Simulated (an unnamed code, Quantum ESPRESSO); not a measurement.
# The work function of Pb(100), 7 layers, level by level, part 4 of 5

How much energy does it take to lift an electron out of Pb(100), 7 layers, and how far do the settings matter?

Quantum ESPRESSO 7.5; plane-wave DFT, PBE, GBRV ultrasoft pseudopotentials; geometry and cross-check by the unnamed code with PAW datasets.

So far. Step 8 (Self-consistent run: open boundaries by the effective …): The upper level is 3.842 eV against 3.842 eV from the periodic run.

### Step 9. Self-consistent run: PBEsol, PseudoDojo norm-conserving

The geometry stays; functional or pseudopotentials change.

Level of this step: plane-wave DFT, PBEsol, PseudoDojo norm-conserving pseudopotentials (Quantum ESPRESSO 7.5).

File dojo-pbesol.in:

```
&control
  prefix = 'dojo-pbesol'
  outdir = './out'
  pseudo_dir = './pseudo'
  calculation = 'scf'
  tprnfor = .true.
/
&system
  ibrav = 0
  nat = 7
  ntyp = 1
  ecutwfc = 48
  ecutrho = 192
  occupations = 'smearing'
  smearing = 'mv'
  degauss = 0.02
/
&electrons
  conv_thr = 1e-07
  mixing_beta = 0.4
  electron_maxstep = 120
  mixing_mode = 'local-TF'
/
ATOMIC_SPECIES
  Pb  207.2000  Pb.dojo-sr-pbesol-0.4.1-standard.upf
CELL_PARAMETERS angstrom
  3.50017856690000 0.00000000000000 0.00000000000000
  0.00000000000000 3.50017856690000 0.00000000000000
  0.00000000000000 0.00000000000000 30.85000000000000
ATOMIC_POSITIONS crystal
  Pb  0.000000000000 0.000000000000 0.251987716734
  Pb  0.500000000000 0.500000000000 0.330137607711
  Pb  0.000000000000 0.000000000000 0.419773095600
  Pb  0.500000000000 0.500000000000 0.500000000000
  Pb  0.000000000000 0.000000000000 0.580226904400
  Pb  0.500000000000 0.500000000000 0.669862393761
  Pb  0.000000000000 0.000000000000 0.748012283665
K_POINTS automatic
  8 8 1 0 0 0
```

Run with:

```bash
$ OMP_NUM_THREADS=1 mpirun -n 4 pw.x -nk 4 -in dojo-pbesol.in > dojo-pbesol.out
```

Output:

```text
[banner, memory and clock lines left out]
Program PWSCF v.7.5 starts
[citation notice left out]

[...]
Message from routine setup:
[...]
bravais-lattice index     =            0
     lattice parameter (alat)  =       6.6144  a.u.
     unit-cell volume          =    2550.5402 (a.u.)^3
     number of atoms/cell      =            7
     number of atomic types    =            1
     number of electrons       =        98.00
     number of Kohn-Sham states=           59
     kinetic-energy cutoff     =      48.0000  Ry
     charge density cutoff     =     192.0000  Ry
     scf convergence threshold =      1.0E-07
     mixing beta               =       0.4000
     number of iterations used =            8  local-TF  mixing
     Exchange-correlation= PBESOL
                           (   1   4  10   8   0   0   0)

[...]
PseudoPot. # 1 for Pb read from file:
     ./pseudo/Pb.dojo-sr-pbesol-0.4.1-standard.upf
     Pseudo is Norm-conserving + core correction, Zval = 14.0
     Generated using ONCVPSP code by D. R. Hamann
     Using radial grid of 1678 points,  6 beta functions with:
                l(1) =   0
                l(2) =   0
                l(3) =   1
                l(4) =   1
                l(5) =   2
                l(6) =   2

     atomic species   valence    mass     pseudopotential
     Pb               14.00   207.20000     Pb( 1.00)

     16 Sym. Ops., with inversion, found

[...]
number of k points=    15  Marzari-Vanderbilt smearing, width (Ry)=  0.0200
[...]
Dense  grid:   114833 G-vectors     FFT dimensions: (  30,  30, 270)

     Initial potential from superposition of free atoms

     starting charge      97.9865, renormalised to      98.0000

     negative rho (up, down):  2.339E-05 0.000E+00
     Starting wfcs are   63 randomized atomic wfcs

     Self-consistent Calculation

     iteration #  1     ecut=    48.00 Ry     beta= 0.40
     Davidson diagonalization with overlap
     ethr =  1.00E-02,  avg # of iterations =  2.4

     Threshold (ethr) on eigenvalues was too large:
     Diagonalizing with lowered threshold

     Davidson diagonalization with overlap
     ethr =  8.11E-05,  avg # of iterations =  6.7

     total energy              =    -983.72442651 Ry
     estimated scf accuracy    <       0.09314415 Ry

     iteration #  2     ecut=    48.00 Ry     beta= 0.40
[...]
total energy              =    -983.71211040 Ry
     estimated scf accuracy    <       0.05745446 Ry

     iteration #  3     ecut=    48.00 Ry     beta= 0.40
[...]
total energy              =    -983.71716283 Ry
     estimated scf accuracy    <       0.00248791 Ry

     iteration #  4     ecut=    48.00 Ry     beta= 0.40
[...]
total energy              =    -983.71708959 Ry
     estimated scf accuracy    <       0.00201865 Ry

     iteration #  5     ecut=    48.00 Ry     beta= 0.40
[...]
total energy              =    -983.71700747 Ry
     estimated scf accuracy    <       0.00095102 Ry

     iteration #  6     ecut=    48.00 Ry     beta= 0.40
[...]
total energy              =    -983.71686973 Ry
     estimated scf accuracy    <       0.00044211 Ry

[...]
iteration #  9     ecut=    48.00 Ry     beta= 0.40
[...]
negative rho (up, down):  3.109E-06 0.000E+00

[...]
total energy              =    -983.71703422 Ry
     estimated scf accuracy    <       0.00001156 Ry

     iteration # 10     ecut=    48.00 Ry     beta= 0.40
[...]
negative rho (up, down):  1.565E-05 0.000E+00

[...]
total energy              =    -983.71703731 Ry
     estimated scf accuracy    <       0.00000068 Ry

     iteration # 11     ecut=    48.00 Ry     beta= 0.40
[...]
negative rho (up, down):  2.057E-08 0.000E+00

[...]
total energy              =    -983.71703769 Ry
     estimated scf accuracy    <       0.00000020 Ry

     iteration # 12     ecut=    48.00 Ry     beta= 0.40
[...]
End of self-consistent calculation

          k = 0.0000 0.0000 0.0000 ( 14369 PWs)   bands (ev):

   -12.5267 -12.5195 -12.5114 -12.4781 -12.4319 -12.4192 -12.4092 -12.4086
   -12.3982 -12.3880 -12.3676 -12.3489 -12.3489 -12.3271 -12.3271 -12.3097
   -12.3097 -12.2669 -12.2582 -12.2535 -12.2535 -12.2475 -12.2286 -12.2263
   -12.2190 -12.1935 -12.1383 -12.1383 -12.1316 -12.1231 -12.1183 -12.1150
   -12.1150 -12.0891 -12.0891  -6.8381  -6.5066  -6.2392  -5.3737  -4.2242
    -3.5204  -2.7314   1.7137   2.7283   4.0638   5.6491   7.0325   7.0325
     7.1451   7.4340   7.4340   7.7817   7.7817   8.0312   8.6949   8.7550
     8.7550   8.8531   9.7966

          k = 0.0000 0.1250 0.0000 ( 14361 PWs)   bands (ev):

   -12.5000 -12.4943 -12.4866 -12.4562 -12.4120 -12.4026 -12.3947 -12.3898
   -12.3800 -12.3699 -12.3614 -12.3511 -12.3408 -12.3311 -12.3247 -12.3141
   -12.3119 -12.2846 -12.2705 -12.2463 -12.2413 -12.2410 -12.2404 -12.2363
   -12.2207 -12.2116 -12.1558 -12.1400 -12.1399 -12.1362 -12.1308 -12.1200
   -12.1144 -12.1076 -12.0926  -6.6394  -6.3095  -6.0424  -5.1887  -4.0674
    -3.3938  -2.6550   1.9271   2.8197   3.9490   4.9384   5.5300   5.8012
     6.3737   7.0031   7.2613   7.4022   7.6534   7.9924   8.1378   8.4221
     8.5208   8.9391   9.3391

[...]
the Fermi energy is     4.5531 ev

!    total energy              =    -983.71703769 Ry
     estimated scf accuracy    <       0.00000003 Ry
     smearing contrib. (-TS)   =       0.00153366 Ry
     internal energy E=F+TS    =    -983.71857135 Ry

     The total energy is F=E-TS. E is the sum of the following terms:
     one-electron contribution =   -4999.76662268 Ry
     hartree contribution      =    2547.10829417 Ry
     xc contribution           =    -277.13720069 Ry
     ewald contribution        =    1746.07695786 Ry

     convergence has been achieved in  12 iterations

     Forces acting on atoms (cartesian axes, Ry/au):

     atom    1 type  1   force =     0.00000000    0.00000000    0.00821913
     atom    2 type  1   force =     0.00000000    0.00000000   -0.00181746
     atom    3 type  1   force =     0.00000000    0.00000000   -0.00425533
     atom    4 type  1   force =     0.00000000    0.00000000    0.00000000
     atom    5 type  1   force =     0.00000000    0.00000000    0.00425533
     atom    6 type  1   force =     0.00000000    0.00000000    0.00181746
     atom    7 type  1   force =     0.00000000    0.00000000   -0.00821913

     Total force =     0.013339     Total SCF correction =     0.001149

[...]
```

Read from the output:

```
free energy  : -13384.1521 eV
Fermi energy : 4.553 eV
```

### Step 10. Potential by pp.x

File dojo-pbesol.pot.in:

```
&inputpp
  prefix = 'dojo-pbesol'
  outdir = './out'
  filplot = 'dojo-pbesol.pot.dat'
  plot_num = 11
/
```

Run with:

```bash
$ OMP_NUM_THREADS=1 mpirun -n 4 pp.x -in dojo-pbesol.pot.in > dojo-pbesol.pot.out
```

This step gave:

```
work function of the upper face                                       : 3.938 eV
slope of the potential above                                          : 5.13e-4 eV/Å
upper vacuum line continued to the top atoms, over the Fermi level    : 3.935 eV
work function of the lower face                                       : 3.938 eV
slope of the potential below                                          : -3.33e-4 eV/Å
lower vacuum line continued to the bottom atoms, over the Fermi level : 3.936 eV
```

The upper face goes from 3.842 eV (PBE, GBRV) to 3.938 eV, a change of +0.096 eV.

### Step 11. Ground state: Wu-Cohen, GBRV ultrasoft

Level of this step: plane-wave DFT, Wu-Cohen, GBRV ultrasoft pseudopotentials made under PBE (Quantum ESPRESSO 7.5). input_dft overrides the functional of the files.

gbrv-wc.in is the input of step 9 with these lines changed:

```diff
@@ -1,3 +1,3 @@
 &control
-  prefix = 'dojo-pbesol'
+  prefix = 'gbrv-wc'
   outdir = './out'
@@ -11,4 +11,5 @@
   ntyp = 1
-  ecutwfc = 48
-  ecutrho = 192
+  ecutwfc = 40
+  ecutrho = 200
+  input_dft = 'wc'
   occupations = 'smearing'
@@ -24,3 +25,3 @@
 ATOMIC_SPECIES
-  Pb  207.2000  Pb.dojo-sr-pbesol-0.4.1-standard.upf
+  Pb  207.2000  pb_pbe_v1.uspp.F.UPF
 CELL_PARAMETERS angstrom
```

Run with:

```bash
$ OMP_NUM_THREADS=1 mpirun -n 4 pw.x -nk 4 -in gbrv-wc.in > gbrv-wc.out
```

Output:

```text
[banner, memory and clock lines left out]
Program PWSCF v.7.5 starts
[citation notice left out]

[...]
Message from routine setup:
[...]
bravais-lattice index     =            0
     lattice parameter (alat)  =       6.6144  a.u.
     unit-cell volume          =    2550.5402 (a.u.)^3
     number of atoms/cell      =            7
     number of atomic types    =            1
     number of electrons       =        98.00
     number of Kohn-Sham states=           59
     kinetic-energy cutoff     =      40.0000  Ry
     charge density cutoff     =     200.0000  Ry
     scf convergence threshold =      1.0E-07
     mixing beta               =       0.4000
     number of iterations used =            8  local-TF  mixing
     Exchange-correlation= WC
                           (   1   4  11   4   0   0   0)

[...]
PseudoPot. # 1 for Pb read from file:
     ./pseudo/pb_pbe_v1.uspp.F.UPF
     Pseudo is Ultrasoft + core correction, Zval = 14.0
     Generated by new atomic code, or converted to UPF format
     Using radial grid of  899 points,  6 beta functions with:
                l(1) =   0
                l(2) =   0
                l(3) =   1
                l(4) =   1
                l(5) =   2
                l(6) =   2
     Q(r) pseudized with  6 coefficients,  rinner =    1.000   1.000   1.000
                                                       1.000   1.000

     atomic species   valence    mass     pseudopotential
     Pb               14.00   207.20000     Pb( 1.00)

     16 Sym. Ops., with inversion, found

[...]
number of k points=    15  Marzari-Vanderbilt smearing, width (Ry)=  0.0200
[...]
Dense  grid:   121735 G-vectors     FFT dimensions: (  30,  30, 270)

     Smooth grid:    87131 G-vectors     FFT dimensions: (  27,  27, 240)

     Check: negative core charge=   -0.000007

     Initial potential from superposition of free atoms

     starting charge      97.9835, renormalised to      98.0000

     negative rho (up, down):  1.069E-01 0.000E+00
     Starting wfcs are   63 randomized atomic wfcs

     Self-consistent Calculation

     iteration #  1     ecut=    40.00 Ry     beta= 0.40
     Davidson diagonalization with overlap
     ethr =  1.00E-02,  avg # of iterations =  2.7

     Threshold (ethr) on eigenvalues was too large:
     Diagonalizing with lowered threshold

     Davidson diagonalization with overlap
     ethr =  9.79E-05,  avg # of iterations =  4.4

     negative rho (up, down):  1.048E-01 0.000E+00

     total energy              =   -1147.84991850 Ry
     estimated scf accuracy    <       0.10818559 Ry

     iteration #  2     ecut=    40.00 Ry     beta= 0.40
[...]
negative rho (up, down):  1.026E-01 0.000E+00

[...]
total energy              =   -1147.83459487 Ry
     estimated scf accuracy    <       0.06711548 Ry

     iteration #  3     ecut=    40.00 Ry     beta= 0.40
[...]
negative rho (up, down):  1.054E-01 0.000E+00

[...]
total energy              =   -1147.84046479 Ry
     estimated scf accuracy    <       0.00411701 Ry

     iteration #  4     ecut=    40.00 Ry     beta= 0.40
[...]
negative rho (up, down):  1.072E-01 0.000E+00

[...]
total energy              =   -1147.84029969 Ry
     estimated scf accuracy    <       0.00309691 Ry

     iteration #  5     ecut=    40.00 Ry     beta= 0.40
[...]
negative rho (up, down):  1.047E-01 0.000E+00

[...]
total energy              =   -1147.84020635 Ry
     estimated scf accuracy    <       0.00129048 Ry

     iteration #  6     ecut=    40.00 Ry     beta= 0.40
[...]
negative rho (up, down):  1.042E-01 0.000E+00

[...]
total energy              =   -1147.84030651 Ry
     estimated scf accuracy    <       0.00040924 Ry

     iteration #  7     ecut=    40.00 Ry     beta= 0.40
[...]
negative rho (up, down):  1.075E-01 0.000E+00

[...]
total energy              =   -1147.84055606 Ry
     estimated scf accuracy    <       0.00022305 Ry

     iteration #  8     ecut=    40.00 Ry     beta= 0.40
[...]
negative rho (up, down):  1.088E-01 0.000E+00

[...]
total energy              =   -1147.84063541 Ry
     estimated scf accuracy    <       0.00002855 Ry

     iteration #  9     ecut=    40.00 Ry     beta= 0.40
[...]
negative rho (up, down):  1.078E-01 0.000E+00

[...]
total energy              =   -1147.84067288 Ry
     estimated scf accuracy    <       0.00000531 Ry

     iteration # 10     ecut=    40.00 Ry     beta= 0.40
[...]
negative rho (up, down):  1.077E-01 0.000E+00

[...]
total energy              =   -1147.84067482 Ry
     estimated scf accuracy    <       0.00000051 Ry

     iteration # 11     ecut=    40.00 Ry     beta= 0.40
[...]
negative rho (up, down):  1.078E-01 0.000E+00

[...]
End of self-consistent calculation

          k = 0.0000 0.0000 0.0000 ( 10933 PWs)   bands (ev):

   -12.5738 -12.5655 -12.5576 -12.5258 -12.4798 -12.4654 -12.4561 -12.4551
   -12.4456 -12.4350 -12.4167 -12.3966 -12.3966 -12.3744 -12.3744 -12.3569
   -12.3569 -12.3130 -12.3047 -12.3021 -12.3021 -12.2939 -12.2740 -12.2712
   -12.2647 -12.2398 -12.1844 -12.1844 -12.1769 -12.1690 -12.1638 -12.1615
   -12.1615 -12.1353 -12.1353  -6.9123  -6.5797  -6.3116  -5.4487  -4.3034
    -3.6005  -2.8114   1.6390   2.6529   3.9904   5.5868   6.9290   6.9290
     7.0823   7.3322   7.3322   7.6813   7.6813   7.7975   8.5095   8.6121
     8.6586   8.6586   9.6269

          k = 0.0000 0.1250 0.0000 ( 10941 PWs)   bands (ev):

   -12.5469 -12.5402 -12.5329 -12.5038 -12.4597 -12.4487 -12.4413 -12.4365
   -12.4272 -12.4167 -12.4100 -12.3992 -12.3884 -12.3783 -12.3719 -12.3613
   -12.3589 -12.3322 -12.3185 -12.2927 -12.2871 -12.2863 -12.2861 -12.2826
   -12.2671 -12.2582 -12.2020 -12.1858 -12.1854 -12.1828 -12.1769 -12.1663
   -12.1606 -12.1538 -12.1386  -6.7137  -6.3826  -6.1149  -5.2639  -4.1468
    -3.4741  -2.7356   1.8528   2.7439   3.8737   4.8664   5.4497   5.7221
     6.3018   6.9235   7.1587   7.3260   7.5523   7.8925   8.0362   8.2006
     8.3395   8.8427   9.1572

[...]
the Fermi energy is     4.4778 ev

!    total energy              =   -1147.84067545 Ry
     estimated scf accuracy    <       0.00000007 Ry
     smearing contrib. (-TS)   =       0.00153824 Ry
     internal energy E=F+TS    =   -1147.84221369 Ry

     The total energy is F=E-TS. E is the sum of the following terms:
     one-electron contribution =   -5006.34531349 Ry
     hartree contribution      =    2554.61988100 Ry
     xc contribution           =    -442.19373905 Ry
     ewald contribution        =    1746.07695785 Ry

     convergence has been achieved in  11 iterations

     negative rho (up, down):  1.078E-01 0.000E+00

     Forces acting on atoms (cartesian axes, Ry/au):

     atom    1 type  1   force =     0.00000000    0.00000000    0.00852340
     atom    2 type  1   force =     0.00000000    0.00000000   -0.00189992
     atom    3 type  1   force =     0.00000000    0.00000000   -0.00428968
     atom    4 type  1   force =     0.00000000    0.00000000    0.00000000
     atom    5 type  1   force =     0.00000000    0.00000000    0.00428968
     atom    6 type  1   force =     0.00000000    0.00000000    0.00189992
     atom    7 type  1   force =     0.00000000    0.00000000   -0.00852340

     Total force =     0.013759     Total SCF correction =     0.000828

[...]
```

Read from the output:

- free energy: -15617.1680 eV
- Fermi energy: 4.478 eV

### Step 12. Potential by pp.x

File gbrv-wc.pot.in:

```
&inputpp
  prefix = 'gbrv-wc'
  outdir = './out'
  filplot = 'gbrv-wc.pot.dat'
  plot_num = 11
/
```

Run with:

```bash
$ OMP_NUM_THREADS=1 mpirun -n 4 pp.x -in gbrv-wc.pot.in > gbrv-wc.pot.out
```

Read from the output:

| Quantity | Value |
| --- | --- |
| work function of the upper face | 3.925 eV |
| slope of the potential above | 5.25e-4 eV/Å |
| upper vacuum line continued to the top atoms, over the Fermi level | 3.923 eV |
| work function of the lower face | 3.926 eV |
| slope of the potential below | -3.41e-4 eV/Å |
| lower vacuum line continued to the bottom atoms, over the Fermi level | 3.924 eV |

The upper face goes from 3.842 eV (PBE, GBRV) to 3.925 eV, a change of +0.083 eV.

[end of part 4 of 5]

[Logs are printed without paths, hosts, clocks, repeated set-up lines and the standing remarks that a program may print on its own settings, such as how far it seeks lower states.]

[Hosts, paths, dates, database ids (printed as entryN), source tags and the programs' standing remarks are cut or masked in the printed files.]

[Maps of the electrostatic potential energy from the unnamed code leave out the sawtooth potential of an applied field or a dipole correction, so their vacuum need not be flat; planar profiles and work functions include it.]
